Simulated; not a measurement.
# Simulated STM of Ir(110)-(2x1)-Ag surface alloy, part 3 of 3

Wanted: filled- and empty-state images of Ir(110)-(2x1)-Ag surface alloy.

Plane-wave DFT, PBE-D3(BJ), built-in PAW (the session's first sound run).

So far, work function, upper face (eV): step 2 (relaxation) 4.67.

## (3) Band densities for the images (continued)

Level of this step: plane-wave DFT, PBE-D3(BJ), built-in PAW; Tersoff-Hamann images.

Band density in the cb plane at fractional x = 0.000, with atoms of Ir and Ag within 0.2 Å of it.

Ten steps, logarithmic in the rise over the least value, from '0' (0.00 Å⁻³) to '9' (0.80 Å⁻³), each cell a mean:
```
00135798986347887436999985310000000000000000
00134677764246777425799875310000000000000000
00123455442123444212466654210000000000000000
00123444431112333211233333210000000000000000
00124566653135665421124432210000000000000000
00135788874257877531137754321000000000000000
00135788985268877641268865321000000000000000
00135788985258877641257864321000000000000000
00124677764146776531125643210000000000000000
00123454442123444321123332210000000000000000
00123444431112333211344543210000000000000000
00124566653135555313677764310000000000000000
00135788885247878535899985310000000000000000
00135899986346776436899875320000000000000000
```
Columns run along c (16.0 Å, from fractional 0.26 to 0.96 of the cell), rows up along b (5.4 Å). Atoms in or near the plane, at fractional coordinates: Ir at (0.37, 0.00), Ir at (0.37, 0.50), Ir at (0.49, 0.00), Ir at (0.49, 0.50), Ir at (0.60, 0.00), Ag at (0.62, 0.50).

By hand: a state at energy E under a flat barrier decays with κ = 0.512 √(barrier in eV) Å⁻¹. For the window at +0.05 V the mean barrier is 4.66 − (+0.03) = 4.64 eV, so κ = 1.10 Å⁻¹ for states at the zone centre; the fit gives 1.13 Å⁻¹. It is larger, as for states with momentum along the surface, which decay faster.

Over the biases and setpoints the corrugation runs from 0.061 to 0.60 Å.

## (4) A changed input

A run with a changed input: it repeats the earlier run that gave the images with kpoints.mp_grid.grid from [16, 12, 1] to [4, 3, 1]; its output block differs too.

The input, input.yaml:

```yaml
crystal:
  lattice:
    - [3.84, 0.0, 0.0]
    - [0.0, 5.4305800795, 0.0]
    - [0.0, 0.0, 22.7945800795]
  atoms:
    - { symbol: Ir, position: [0.0, 0.0, 0.3728956607] }
    - { symbol: Ir, position: [0.0, 0.5, 0.3728956607] }
    - { symbol: Ir, position: [0.5, 0.25, 0.4324556533] }
    - { symbol: Ir, position: [0.5, 0.75, 0.4324556533] }
    - { symbol: Ir, position: [0.0, 0.0, 0.4903684069] }
    - { symbol: Ir, position: [0.0, 0.5, 0.4889244723] }
    - { symbol: Ir, position: [0.5, 0.2489236123, 0.5515021102] }
    - { symbol: Ir, position: [0.5, 0.7510763877, 0.5515021102] }
    - { symbol: Ir, position: [0.0, 0.0, 0.6046621485] }
    - { symbol: Ag, position: [0.0, 0.5, 0.6207605822] }
kpoints:
  mp_grid: { grid: [4, 3, 1] }
hamiltonian:
  xc: pbe
  dispersion: d3bj
scf:
  occupations: { method: fermi_dirac, width: 0.05 }
  convergence: { dr2_threshold: 1.0e-09 }
  n_extra_bands: 22
efield:
  axis: 3
  dipole_correction: true
  ramp_position: 0.97
  ramp_width: 0.06
output:
  band_densities: [{ e_range: [-0.4, 0] }, { e_range: [0, 0.4] }]
  write_potential: true
  write_density: true
  volumetric_format: npy
```

Run with:

```sh
$ dft run input.yaml --threads 4 --pin off --max-ram 6144MiB --backend cpu --events-out ev --progress --plain --runs-dir out
```

Numbers of over 12 decimals in the logs are rounded to 6 here.

The log of the run:

```text
[...]
Crystal: 10 atoms, lattice volume = 475.345 Å³
Basis set: ecut = 420 eV, 9271 PW (Γ)
Bands: 108, of which v1, the nominal top of the filled ones, is band 86 counted from 1 (85 counted from 0)
Symmetry: 4 space group operations
[...]
k-points: 6 of 12
[...]
SCF iter   1: F=—  HF=-115005.435224 eV  |F-HF|=—  |Δ(HF+E_count)|=         —  Δρ=8.03e-3  dr2=1.02e0  ethr=1.77e-3  p=0.051 e·Å  D=1.93e-2 V/Å  ΔV_dip=-0.44 eV  dr2_dipole=2.84e-1  V_vac-E_F(+/−)=4.37/4.81 eV  ⟨swp⟩=8.2  Hψ=2811  notcnv=0  defer=19
[...]
SCF iter  13: F=-115005.406805 eV  HF=-115005.406805 eV  |F-HF|=2.18e-10  |Δ(HF+E_count)|=   1.11e-9  Δρ=1.66e-7  dr2=2.85e-10  ethr=1.00e-12  p=0.029 e·Å  D=1.12e-2 V/Å  ΔV_dip=-0.25 eV  dr2_dipole=5.53e-12  V_vac-E_F(+/−)=4.65/4.91 eV  ⟨swp⟩=13.2  Hψ=1962  notcnv=0
SCF 1 converged in 13 iterations: F = -115005.406805 eV  dr2 = 2.85e-10
[...]
SCF converged after 13 iterations
Free energy (F): -115005.406805 eV
[...]
Internal energy: -115005.268826 eV  (E = F + TS)
E sigma→0 (E₀):  -115005.337815 eV
Entropy (-TS):   -0.137979 eV (-13.798 meV/atom)
Fermi energy:    4.149493 eV
Dipole field:    D = 0.011163 V/Å  (p = 0.029324 e·Å, saw-weighted, corrected)
Work function:   Φ+ = 4.6545 eV   Φ− = 4.9090 eV
[...]
--- Band table (eV; the first three rows and the last of 6) ---
  k-point 0: bands = [... 82 lower, 4.0311, 4.0361, 4.3013, 4.4280, 4.5120, 4.7089, 4.7197, 4.9481, ... 18 higher]
  k-point 1: bands = [... 82 lower, 3.7187, 3.7901, 3.8696, 3.9338, 4.2409, 4.3086, 4.4632, 4.5842, ... 18 higher]
  k-point 2: bands = [... 82 lower, 3.6816, 3.7844, 4.0644, 4.1505, 4.3252, 4.3593, 4.5437, 5.0213, ... 18 higher]
  k-point 5: bands = [... 82 lower, 3.2922, 3.5109, 3.5575, 3.6773, 4.1587, 4.1841, 4.1968, 4.3159, ... 18 higher]
--- Band densities, each state counted as filled ---
  window                                       electrons  max residual (eV)  cut levels
  e_range: [-0.4, 0]                            4.666667             4.8e-6           0
  e_range: [0, 0.4]                             6.833333             1.5e-5           0
```

The job ended after 14 s (4 threads of Arm Neoverse V1, shared host; peak memory 1.3 GiB; 53 s of CPU time).

| quantity | this run | earlier run | difference |
| --- | --- | --- | --- |
| work function, upper face (eV) | 4.654 | 4.665 | -0.010 |
| work function, lower face (eV) | 4.909 | 4.898 | 0.011 |
| dipole along the normal (e·Å) | 0.02932 | 0.02693 | 0.0024 |
| decay constant at -0.4 V (Å⁻¹) | 1.131 | 1.181 | -0.049 |
| corrugation at -0.4 V, setpoint from 3 Å (Å) | 0.3071 | 0.3716 | -0.064 |
| decay constant at +0.4 V (Å⁻¹) | 1.104 | 1.088 | 0.015 |
| corrugation at +0.4 V, setpoint from 3 Å (Å) | 0.3877 | 0.4039 | -0.016 |

What moves beyond 0.01 in its unit (for the dipole 0.5 % and 5e-5 e·Å, for corrugations under 0.1 Å a tenth of their size): dipole along the normal (+0.00239 e·Å), corrugation at -0.4 V, setpoint from 3 Å (-0.0644 Å), decay constant at -0.4 V (-0.0493 Å⁻¹), corrugation at +0.4 V, setpoint from 3 Å (-0.0162 Å) and decay constant at +0.4 V (+0.0152 Å⁻¹), among others.

The change shows in the results, which are not taken further.

## (5) Varying the input

This step: plane-wave DFT, PBE-D3(BJ), built-in PAW; Tersoff-Hamann images, but for the change named below.

Another changed input: it repeats the earlier run that gave the images with accuracy to high and hamiltonian.pseudopotentials to kind: nc, accuracy: standard; its output block differs too.

input.yaml: that of step 4 with these lines changed.

```diff
@@ -17,3 +17,3 @@
 kpoints:
-  mp_grid: { grid: [4, 3, 1] }
+  mp_grid: { grid: [16, 12, 1] }
 hamiltonian:
@@ -21,2 +21,3 @@
   dispersion: d3bj
+  pseudopotentials: { kind: nc, accuracy: standard }
 scf:
@@ -35 +36,2 @@
   volumetric_format: npy
+accuracy: high
```

The log of the run:

```text
[...]
Crystal: 10 atoms, lattice volume = 475.345 Å³
Basis set: ecut = 1115.666836 eV, 40273 PW (Γ)
Bands: 108, of which v1, the nominal top of the filled ones, is band 86 counted from 1 (85 counted from 0)
Symmetry: 4 space group operations
[...]
k-points: 63 of 192
[...]
SCF iter  15: F=-32418.265146 eV  HF=-32418.265146 eV  |F-HF|=6.98e-10  |Δ(HF+E_count)|=   1.17e-9  Δρ=2.25e-7  dr2=9.44e-10  ethr=3.95e-12 (applied; sched 1.00e-12)  p=0.027 e·Å  D=1.04e-2 V/Å  ΔV_dip=-0.24 eV  dr2_dipole=2.57e-13  V_vac-E_F(+/−)=4.67/4.90 eV  ⟨swp⟩=2.0  Hψ=12447  notcnv=0
SCF 1 converged in 15 iterations: F = -32418.265146 eV  dr2 = 9.44e-10
WARN: The input density's exchange-correlation potential varies sharply where the density is thin. Do not read a vacuum level from v_tot or v_xc, or from such a field of the output density. On a cell that repeats whose density bears no net charge and no dipole along the vacuum's axis use v_es (v_loc + v_h of the components); under efield.dipole_correction with no amplitude use v_es + v_field, which holds any external [...]
SCF converged after 15 iterations
an eigenvalue changed by more than its tolerance at an iteration that met the thresholds in force, so the SCF went on 2 times, its first undamped step at iteration 12: the last check was not made
the last check of whether an eigenvalue changes by more than its tolerance under the output density was not made (no_room)
Free energy (F): -32418.265146 eV
[...]
Internal energy: -32418.149067 eV  (E = F + TS)
E sigma→0 (E₀):  -32418.207106 eV
Entropy (-TS):   -0.116078 eV (-11.608 meV/atom)
Fermi energy:    4.164064 eV
Dipole field:    D = 0.010367 V/Å  (p = 0.027232 e·Å, saw-weighted, corrected)
Work function:   Φ+ = 4.6670 eV   Φ− = 4.9033 eV
[...]
--- Band table (eV; the first three rows and the last of 63) ---
  k-point 0: bands = [... 82 lower, 4.0507, 4.0642, 4.3404, 4.4549, 4.5380, 4.7321, 4.7369, 4.9673, ... 18 higher]
  k-point 1: bands = [... 82 lower, 4.0478, 4.0479, 4.3415, 4.3775, 4.5409, 4.7109, 4.7803, 4.8855, ... 18 higher]
  k-point 2: bands = [... 82 lower, 3.9270, 3.9841, 4.2770, 4.3611, 4.4807, 4.6056, 4.7257, 4.8554, ... 18 higher]
  k-point 62: bands = [... 82 lower, 3.3401, 3.3557, 3.4592, 3.5271, 3.9465, 4.1288, 4.1727, 4.5528, ... 18 higher]
--- Band densities, each state counted as filled ---
  window                                       electrons  max residual (eV)  cut levels
  e_range: [-0.4, 0]                            5.385417             8.0e-6           0
  e_range: [0, 0.4]                             5.968750             8.6e-6           0
```

It took 20 min on 4 threads; peak memory 5.7 GiB.

This step gave:

```
energy at zero smearing        : -32418.2071 eV
work function, upper face      : 4.667 eV
work function, lower face      : 4.903 eV
dipole along the normal        : 0.02723 e·Å
decay constant at -0.4 V       : 1.180 Å⁻¹
step between the vacuum levels : -0.2363 eV
```

Tip height over the top atom over a1 and a2. Constant current at the density 7.247e-05 e/Å^3, sample bias -0.4 V.

Ten even steps from '0' (2.82 Å) to '9' (3.20 Å):
```
555544332211111223344555
555544332111111123344555
555544322110001122344555
555544322100000122344555
666554322100000122345566
666654432100000123445666
777665432100000123456677
887766542110001124566778
888876543210001234567888
999877653211011235677899
999887654211111245678899
999987654321112345678999
999887654211111245678899
999877653211011235677899
888876543210001234567888
887766542110001124566778
777665432100000123456677
666654432100000123445666
666554322100000122345566
555544322100000122344555
555544322110001122344555
555544332111111123344555
555544332211111223344555
555544332211111223344555
```
Columns: a1 from 0 to 0.958; rows upwards: a2 from 0 to 0.958.

Tip height over the top atom over a1 and a2. Constant current at the density 1.356e-04 e/Å^3, sample bias +0.4 V.

Values in Å, 12 rows by 16 columns, each cell a mean:
```
3.16 3.15 3.13 3.10 3.06 3.01 2.97 2.94 2.93 2.94 2.98 3.02 3.07 3.11 3.14 3.16
3.13 3.12 3.10 3.07 3.02 2.98 2.93 2.90 2.89 2.90 2.95 2.99 3.04 3.08 3.11 3.13
3.09 3.09 3.06 3.03 2.98 2.93 2.88 2.85 2.83 2.85 2.90 2.94 3.00 3.04 3.07 3.09
3.07 3.06 3.03 3.00 2.94 2.89 2.84 2.80 2.79 2.81 2.86 2.91 2.97 3.01 3.04 3.06
3.06 3.05 3.02 2.99 2.93 2.88 2.82 2.78 2.77 2.79 2.84 2.89 2.96 3.00 3.04 3.06
3.06 3.05 3.03 2.99 2.93 2.88 2.82 2.78 2.77 2.79 2.84 2.89 2.96 3.00 3.04 3.06
3.06 3.05 3.02 2.99 2.93 2.88 2.82 2.78 2.77 2.79 2.84 2.89 2.96 3.00 3.04 3.06
3.06 3.05 3.03 2.99 2.93 2.88 2.82 2.79 2.78 2.80 2.85 2.90 2.96 3.00 3.04 3.06
3.08 3.07 3.04 3.01 2.96 2.91 2.85 2.82 2.81 2.83 2.87 2.92 2.98 3.02 3.06 3.07
3.11 3.10 3.08 3.05 3.00 2.95 2.90 2.87 2.86 2.88 2.92 2.97 3.02 3.06 3.09 3.11
3.15 3.14 3.12 3.09 3.04 3.00 2.95 2.92 2.91 2.93 2.97 3.01 3.06 3.10 3.13 3.14
3.17 3.16 3.14 3.11 3.06 3.02 2.97 2.95 2.94 2.95 2.99 3.03 3.08 3.12 3.15 3.16
```
Columns: a1 from 0 to 0.958; rows upwards: a2 from 0 to 0.958.

| quantity | this run | earlier run | difference |
| --- | --- | --- | --- |
| work function, upper face (eV) | 4.667 | 4.665 | 0.0024 |
| work function, lower face (eV) | 4.903 | 4.898 | 0.0050 |
| dipole along the normal (e·Å) | 0.02723 | 0.02693 | 3.0e-4 |
| decay constant at -0.4 V (Å⁻¹) | 1.180 | 1.181 | -7.9e-4 |
| corrugation at -0.4 V, setpoint from 3 Å (Å) | 0.3731 | 0.3716 | 0.0016 |
| decay constant at +0.4 V (Å⁻¹) | 1.088 | 1.088 | -4.7e-5 |
| corrugation at +0.4 V, setpoint from 3 Å (Å) | 0.4080 | 0.4039 | 0.0041 |

What moves beyond 0.01 in its unit (for the dipole 0.5 % and 5e-5 e·Å, for corrugations under 0.1 Å a tenth of their size): dipole along the normal (+0.000298 e·Å).

## (6) What came out

| Property | Result |
| --- | --- |
| work function | 4.66 eV |
| filled states, sample bias -0.05 V, setpoint the mean density at 3 Å | corrugation 0.60 Å, highest over Ag |
| filled states, sample bias -0.05 V, setpoint the mean density at 5 Å | corrugation 0.20 Å, highest over Ag |
| filled states, sample bias -0.4 V, setpoint the mean density at 3 Å | corrugation 0.37 Å, highest over Ag |
| filled states, sample bias -0.4 V, setpoint the mean density at 5 Å | corrugation 0.13 Å, highest over Ag |
| filled states, sample bias -1.2 V, setpoint the mean density at 3 Å | corrugation 0.38 Å, highest over Ag |
| filled states, sample bias -1.2 V, setpoint the mean density at 5 Å | corrugation 0.14 Å, highest over Ag |
| empty states, sample bias +0.05 V, setpoint the mean density at 3 Å | corrugation 0.27 Å, highest over Ag |
| empty states, sample bias +0.05 V, setpoint the mean density at 5 Å | corrugation 0.061 Å, highest over Ag |
| empty states, sample bias +0.4 V, setpoint the mean density at 3 Å | corrugation 0.40 Å, highest over Ir |
| empty states, sample bias +0.4 V, setpoint the mean density at 5 Å | corrugation 0.10 Å, highest over Ir |
| empty states, sample bias +1.2 V, setpoint the mean density at 3 Å | corrugation 0.53 Å, highest over Ir |
| empty states, sample bias +1.2 V, setpoint the mean density at 5 Å | corrugation 0.20 Å, highest over Ir |

What this shows: The bright spots lie over Ag in the filled states and over Ag or, by bias and height, over Ir in the empty states, with corrugations from 0.061 to 0.60 Å. Between 3 and 5 Å the density falls as exp(−2κz) with κ from 1.09 to 1.22 Å⁻¹, so the current drops by a factor of 8.8 to 12 per ångström. Windows of 0.1 eV or less hold few states of the mesh, so their images are sensitive to sampling. The Tersoff-Hamann model takes an s-wave tip and leaves out forces between tip and sample. The in-plane cell was held at the value typed in, not relaxed. Spin-orbit coupling is left out, which matters for the bands of elements this heavy.

[Logs are printed without paths, hosts, clocks, repeated set-up lines and the standing remarks that a program may print on its own settings, such as how far it seeks lower states.]

[Hosts, paths, dates, database ids (printed as entryN), source tags and the programs' standing remarks are cut or masked in the printed files.]
